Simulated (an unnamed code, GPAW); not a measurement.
# Cutoff, mesh and smearing for a 6-layer slab of Os(0001), part 2 of 3

Aim: the settings at which the work function of a 6-layer slab of Os(0001) stops moving.

GPAW 26.7.0 and the unnamed code; unnamed-code plane waves; slab in vacuum with a dipole correction, relaxation (the session's first sound run).

So far, upper work function (eV): step 2 (relaxation) 5.30.

### Step 3. The slab's potential

With the geometry fixed, the planar mean of the potential gives the vacuum level on each side.

This step: GPAW, PAW setups; slab in vacuum (GPAW 26.7.0).

Contents of run.py:

```python
import json
import numpy as np
from ase import Atoms
from gpaw import GPAW, PW

slab = Atoms(
    ['Os', 'Os', 'Os', 'Os', 'Os', 'Os'],
    positions=[
        [2.74000, 1.58194, 9.00000],
        [0.00000, 0.00000, 11.16323],
        [2.74000, 1.58194, 13.32646],
        [0.00000, -0.00000, 15.53901],
        [2.74000, 1.58194, 17.71291],
        [-0.00000, 0.00000, 19.80650]],
    cell=[[2.74, 0.0, 0.0], [1.37, 2.37291, 0.0], [0.0, 0.0, 28.81615]],
    pbc=[True, True, False])

slab.calc = GPAW(mode=PW(400), xc='PBE', kpts={'size': (13, 13, 1), 'gamma': True},
                 occupations={'name': 'fermi-dirac', 'width': 0.1}, nbands='160%',
                 convergence={'density': 1e-05}, maxiter=200,
                 poissonsolver={'dipolelayer': 'xy'},
                 symmetry={'tolerance': 1e-3}, txt='slab.txt')
result = {}
energy = slab.get_potential_energy()
fermi = slab.calc.get_fermi_level()
v = slab.calc.get_electrostatic_potential().mean((0, 1)) - fermi
n = slab.calc.get_pseudo_density().mean((0, 1))
L = slab.cell[2, 2]
z = np.arange(len(v)) * L / len(v)
low, high = slab.positions[:, 2].min(), slab.positions[:, 2].max()
below, above = np.interp([low - 6.8, high + 6.8], z, v)
slopes = [np.interp(x, z, np.gradient(v, z)) for x in (low - 6.8, high + 6.8)]
eps = np.array([[slab.calc.get_eigenvalues(k, s) for k in range(len(slab.calc.get_ibz_k_points()))]
                for s in range(slab.calc.get_number_of_spins())]) - fermi
top, bottom = eps[eps < 0].max(), eps[eps > 0].min()
dipole = slab.get_dipole_moment()[2]
print(f'energy {energy:.4f} eV, Fermi level {fermi:.4f} eV, dipole {dipole:.5f} e A')
print(f'potential 6.8 A off the faces, from the Fermi level: lower {below:.4f} eV, upper {above:.4f} eV')
print(f'slope of the potential there: lower {slopes[0]:.5f}, upper {slopes[1]:.5f} eV/A')
print(f'nearest levels on the mesh: {top:.4f} and {bottom:.4f} eV')
print('magnetic moment', round(slab.get_magnetic_moment(), 3))
result.update(energy=energy, fermi=fermi, dipole=dipole, below=below, above=above, slopes=slopes, edges=[top, bottom],
              z=z.tolist(), v=v.tolist(), n=n.tolist(), positions=slab.positions.tolist(),
              forces=slab.get_forces(apply_constraint=False).tolist(), moments=slab.get_magnetic_moments().tolist())
json.dump(result, open('result.json', 'w'))
```

Run with:

```sh
> OMP_NUM_THREADS=1 OPENBLAS_NUM_THREADS=1 python run.py
```

The program printed:

```text
energy -64.5212 eV, Fermi level 4.1712 eV, dipole 0.00228 e A
potential 6.8 A off the faces, from the Fermi level: lower 5.3750 eV, upper 5.3084 eV
slope of the potential there: lower -0.00018, upper 0.00013 eV/A
nearest levels on the mesh: -0.0288 and 0.0285 eV
magnetic moment 0.0
```

This step gave:

```
dipole along the normal                    : 0.002281 e·Å
levels nearest the Fermi level on the mesh : -0.02879, 0.02847 eV from the Fermi level
upper work function                        : 5.308 eV
lower work function                        : 5.375 eV
```

The electrostatic potential energy of an electron (without an applied field's), less the Fermi level, planar mean oscillates, so the rows of the table below give means over windows of 2.19 Å about each position, cut where the curve ends. Its maxima inside the range that stand out by 2 % of the span (Å: eV): 10.0: -2.76, 12.3: -2.93, 14.4: -2.40, 16.6: -2.85, 18.8: -3.61. Its minima: 9.0: -31.0, 11.2: -31.7, 13.3: -31.7, 15.6: -31.5, 17.7: -31.9, 19.9: -31.0.

The electrostatic potential energy of an electron (without an applied field's), less the Fermi level, planar mean by z; means over each step:

```
z (Å)  electrostatic potential energy of an electron (without an applied field's), less the Fermi level, planar mean (eV)
 1.09                                                                                                                5.37
 3.29                                                                                                                5.37
 5.48                                                                                                                5.35
 7.67                                                                                                               -1.50
 9.86                                                                                                               -15.6
12.05                                                                                                               -15.9
14.24                                                                                                               -15.1
16.43                                                                                                               -15.7
18.62                                                                                                               -16.9
20.81                                                                                                               -6.92
23.00                                                                                                                5.24
25.19                                                                                                                5.31
27.38                                                                                                                5.31
```

The pseudo valence density, planar mean oscillates, so the rows of the table below give means over windows of 2.13 Å about each position, cut where the curve ends. Its maxima inside the range that stand out by 2 % of the span (Å: e/Å³): 9.0: 2.05, 11.1: 2.02, 13.2: 1.97, 15.6: 2.04, 17.7: 2.06, 19.9: 2.04. Its minima: 10.0: 0.423, 12.2: 0.421, 14.5: 0.393, 16.6: 0.409, 18.8: 0.460.

Pseudo valence density, planar mean against z; means over each step:

```
z (Å)  pseudo valence density, planar mean (e/Å³)
 3.19                                      2.5e-6
 5.32                                      6.3e-4
 7.46                                       0.162
 9.58                                       0.997
11.71                                       0.998
13.84                                       0.984
15.97                                       0.998
18.11                                        1.02
20.23                                       0.897
22.36                                      0.0118
24.50                                      4.9e-5
```

Force by atom:

```
atom  x (eV/Å)  y (eV/Å)  z (eV/Å)   size
 Os1     0.000     0.000     0.929  0.929
 Os2     0.000     0.000    -0.800  0.800
 Os3     0.000     0.000    -0.042  0.042
 Os4     0.000     0.000    -0.003  0.003
 Os5     0.000     0.000    -0.003  0.003
 Os6     0.000     0.000    -0.081  0.081
```

The potential is flat to 1.8e-4 eV/Å where it is read, so the vacuum is wide enough. The geometry is the other program's minimum; here the largest force on a free atom is 0.081 eV/Å.

### Step 4. Cutoff 200

The cutoff limits how sharply the smooth valence waves can vary, which tells mostly near the atoms.

run.py: that of step 3 with these lines changed.

```diff
@@ -17,3 +17,3 @@
 
-slab.calc = GPAW(mode=PW(400), xc='PBE', kpts={'size': (13, 13, 1), 'gamma': True},
+slab.calc = GPAW(mode=PW(200), xc='PBE', kpts={'size': (13, 13, 1), 'gamma': True},
                  occupations={'name': 'fermi-dirac', 'width': 0.1}, nbands='160%',
```

The program printed:

```text
energy -61.7885 eV, Fermi level 4.2030 eV, dipole 0.00226 e A
potential 6.8 A off the faces, from the Fermi level: lower 5.3916 eV, upper 5.3273 eV
slope of the potential there: lower -0.00050, upper 0.00063 eV/A
nearest levels on the mesh: -0.0285 and 0.0261 eV
magnetic moment 0.0
```

The run finished. A setting was moved off its sound value on purpose, so it serves as a test and not as the result.

The fault put into the input: a cutoff under that of the base run: the energy of the cell lies 2.7 eV from the base value (ecut = 200).

Side by side:

```
                quantity  this run  sound run  difference
upper work function (eV)    5.3273     5.3084      0.0189
lower work function (eV)    5.3916     5.3750      0.0165
```

### Step 5. Cutoff 300

The cutoff limits how sharply the smooth valence waves can vary, which tells mostly near the atoms.

run.py: that of step 4 with these lines changed.

```diff
@@ -17,3 +17,3 @@
 
-slab.calc = GPAW(mode=PW(200), xc='PBE', kpts={'size': (13, 13, 1), 'gamma': True},
+slab.calc = GPAW(mode=PW(300), xc='PBE', kpts={'size': (13, 13, 1), 'gamma': True},
                  occupations={'name': 'fermi-dirac', 'width': 0.1}, nbands='160%',
```

The program printed:

```text
energy -63.2183 eV, Fermi level 4.1815 eV, dipole 0.00232 e A
potential 6.8 A off the faces, from the Fermi level: lower 5.3811 eV, upper 5.3154 eV
slope of the potential there: lower -0.00026, upper 0.00031 eV/A
nearest levels on the mesh: -0.0288 and 0.0297 eV
magnetic moment 0.0
```

The run finished. A setting was moved off its sound value on purpose, so it serves as a test and not as the result.

The fault put into the input: a cutoff under that of the base run: the energy of the cell lies 1.3 eV from the base value (ecut = 300).

The two runs compared:

```
                quantity  this run  sound run  difference
upper work function (eV)    5.3154     5.3084     0.00701
lower work function (eV)    5.3811     5.3750     0.00610
```

### Step 6. Cutoff 700: ecut = 700

The cutoff limits how sharply the smooth valence waves can vary, which tells mostly near the atoms.

run.py: that of step 5 with these lines changed.

```diff
@@ -17,3 +17,3 @@
 
-slab.calc = GPAW(mode=PW(300), xc='PBE', kpts={'size': (13, 13, 1), 'gamma': True},
+slab.calc = GPAW(mode=PW(700), xc='PBE', kpts={'size': (13, 13, 1), 'gamma': True},
                  occupations={'name': 'fermi-dirac', 'width': 0.1}, nbands='160%',
```

The program printed:

```text
energy -64.7411 eV, Fermi level 4.1701 eV, dipole 0.00230 e A
potential 6.8 A off the faces, from the Fermi level: lower 5.3747 eV, upper 5.3092 eV
slope of the potential there: lower 0.00001, upper -0.00002 eV/A
nearest levels on the mesh: -0.0285 and 0.0286 eV
magnetic moment 0.0
```

This step gave:

```
dipole along the normal                    : 0.002295 e·Å
levels nearest the Fermi level on the mesh : -0.02848, 0.02859 eV from the Fermi level
upper work function                        : 5.309 eV
```

The electrostatic potential energy of an electron (without an applied field's), less the Fermi level, planar mean oscillates, so the rows of the table below give means over windows of 2.16 Å about each position, cut where the curve ends. Its maxima inside the range that stand out by 2 % of the span (Å: eV): 10.1: -2.70, 12.3: -3.14, 14.4: -2.40, 16.6: -2.85, 18.7: -3.65. Its minima: 9.0: -31.0, 11.1: -31.7, 13.3: -31.6, 15.6: -31.2, 17.7: -31.9, 19.8: -31.2.

Table of electrostatic potential energy of an electron (without an applied field's), less the Fermi level, planar mean by z; means over each step:

z (Å), electrostatic potential energy of an electron (without an applied field's), less the Fermi level, planar mean (eV) and a bar from the least value:
```
     1.08        5.4 ##############################
     3.24        5.4 ##############################
     5.40        5.4 ##############################
     7.56        0.0 #######################
     9.72      -15.5 #
    11.88      -15.7 #
    14.04      -15.2 ##
    16.20      -15.6 #
    18.36      -16.5 
    20.52      -11.0 ########
    22.68        5.2 ##############################
    24.84        5.3 ##############################
    27.00        5.3 ##############################
```

The pseudo valence density, planar mean oscillates, so the rows of the table below give means over windows of 2.24 Å about each position, cut where the curve ends. Its maxima inside the range that stand out by 2 % of the span (Å: e/Å³): 9.0: 2.05, 11.2: 2.04, 13.3: 2.04, 15.5: 2.05, 17.8: 2.03, 19.9: 2.04. Its minima: 10.1: 0.419, 12.2: 0.421, 14.4: 0.387, 16.6: 0.409, 18.7: 0.459.

Pseudo valence density, planar mean against z; means over each step:

```
z (Å)  pseudo valence density, planar mean (e/Å³)
 3.36                                      3.9e-6
 5.60                                     0.00140
 7.84                                       0.446
10.08                                        1.03
12.32                                        1.03
14.56                                       0.984
16.80                                        1.01
19.04                                        1.06
21.28                                       0.211
23.52                                      6.4e-4
25.76                                           0
```

Force by atom:

```
atom  x (eV/Å)  y (eV/Å)  z (eV/Å)   size
 Os1     0.000     0.000     0.938  0.938
 Os2     0.000     0.000    -0.800  0.800
 Os3     0.000     0.000    -0.045  0.045
 Os4     0.000     0.000     0.000  0.000
 Os5     0.000     0.000     0.002  0.002
 Os6     0.000     0.000    -0.093  0.093
```

The upper face's work function is 5.309 eV, against 5.308 eV in the first plane-wave PBE run at this geometry.

### Step 7. K mesh 4×4

The mesh in the plane samples the bands: a metal's Fermi level needs it dense, and band edges must lie on it.

run.py: that of step 6 with these lines changed.

```diff
@@ -17,3 +17,3 @@
 
-slab.calc = GPAW(mode=PW(700), xc='PBE', kpts={'size': (13, 13, 1), 'gamma': True},
+slab.calc = GPAW(mode=PW(400), xc='PBE', kpts={'size': (4, 4, 1), 'gamma': True},
                  occupations={'name': 'fermi-dirac', 'width': 0.1}, nbands='160%',
```

The program printed:

```text
energy -64.6806 eV, Fermi level 4.3246 eV, dipole 0.00369 e A
potential 6.8 A off the faces, from the Fermi level: lower 5.1067 eV, upper 5.0007 eV
slope of the potential there: lower -0.00018, upper 0.00016 eV/A
nearest levels on the mesh: -0.1269 and 0.0896 eV
magnetic moment 0.0
```

The run finished with changed settings (kpts = [4, 4]); it serves as a test.

The two runs compared:

```
                     quantity   this run  sound run  difference
dipole along the normal (e·Å)  0.0036907  0.0022806     0.00141
     upper work function (eV)     5.0007     5.3084      -0.308
     lower work function (eV)     5.1067     5.3750      -0.268
```

One result that differs is the upper work function, 5.00 eV against 5.31 eV.

### Step 8. K mesh 8×8

The mesh in the plane samples the bands: a metal's Fermi level needs it dense, and band edges must lie on it.

run.py: that of step 7 with these lines changed.

```diff
@@ -17,3 +17,3 @@
 
-slab.calc = GPAW(mode=PW(400), xc='PBE', kpts={'size': (4, 4, 1), 'gamma': True},
+slab.calc = GPAW(mode=PW(400), xc='PBE', kpts={'size': (8, 8, 1), 'gamma': True},
                  occupations={'name': 'fermi-dirac', 'width': 0.1}, nbands='160%',
```

The program printed:

```text
energy -64.5880 eV, Fermi level 4.1439 eV, dipole 0.00325 e A
potential 6.8 A off the faces, from the Fermi level: lower 5.3799 eV, upper 5.2863 eV
slope of the potential there: lower -0.00018, upper 0.00014 eV/A
nearest levels on the mesh: -0.1032 and 0.0152 eV
magnetic moment 0.0
```

The run finished with changed settings (kpts = [8, 8]); it serves as a test.

Side by side:

```
                     quantity   this run  sound run  difference
dipole along the normal (e·Å)  0.0032489  0.0022806      9.7e-4
     upper work function (eV)     5.2863     5.3084     -0.0221
     lower work function (eV)     5.3799     5.3750     0.00489
```

### Step 9. K mesh 20×20: kpts = [20, 20]

The mesh in the plane samples the bands: a metal's Fermi level needs it dense, and band edges must lie on it.

run.py: that of step 8 with these lines changed.

```diff
@@ -17,3 +17,3 @@
 
-slab.calc = GPAW(mode=PW(400), xc='PBE', kpts={'size': (8, 8, 1), 'gamma': True},
+slab.calc = GPAW(mode=PW(400), xc='PBE', kpts={'size': (20, 20, 1), 'gamma': True},
                  occupations={'name': 'fermi-dirac', 'width': 0.1}, nbands='160%',
```

The program printed:

```text
energy -64.5232 eV, Fermi level 4.1691 eV, dipole 0.00221 e A
potential 6.8 A off the faces, from the Fermi level: lower 5.3767 eV, upper 5.3120 eV
slope of the potential there: lower -0.00018, upper 0.00013 eV/A
nearest levels on the mesh: -0.0008 and 0.0313 eV
magnetic moment 0.0
```

This step gave:

```yaml
dipole_along_the_normal: 0.002210 e·Å
levels_nearest_the_fermi_level_on_the_mesh: -8.14e-4, 0.03127 eV from the Fermi level
upper_work_function: 5.312 eV
lower_work_function: 5.377 eV
```

The electrostatic potential energy of an electron (without an applied field's), less the Fermi level, planar mean oscillates, so the rows of the table below give means over windows of 2.19 Å about each position, cut where the curve ends. Its maxima inside the range that stand out by 2 % of the span (Å: eV): 10.0: -2.76, 12.3: -2.93, 14.4: -2.40, 16.6: -2.85, 18.8: -3.60. Its minima: 9.0: -31.1, 11.2: -31.7, 13.3: -31.7, 15.6: -31.5, 17.7: -31.9, 19.9: -31.0.

Table of electrostatic potential energy of an electron (without an applied field's), less the Fermi level, planar mean by z; means over each step:

```
z (Å)  electrostatic potential energy of an electron (without an applied field's), less the Fermi level, planar mean (eV)
 1.09                                                                                                                5.37
 3.29                                                                                                                5.38
 5.48                                                                                                                5.35
 7.67                                                                                                               -1.50
 9.86                                                                                                               -15.6
12.05                                                                                                               -15.9
14.24                                                                                                               -15.1
16.43                                                                                                               -15.7
18.62                                                                                                               -16.9
20.81                                                                                                               -6.92
23.00                                                                                                                5.25
25.19                                                                                                                5.31
27.38                                                                                                                5.31
```

The upper face's work function is 5.312 eV, against 5.308 eV in the first plane-wave PBE run at this geometry.

(Continued in part 3 of 3.)

[Logs are printed without paths, hosts, clocks, repeated set-up lines and the standing remarks that a program may print on its own settings, such as how far it seeks lower states.]

[Hosts, paths, dates, database ids (printed as entryN), source tags and the programs' standing remarks are cut or masked in the printed files.]
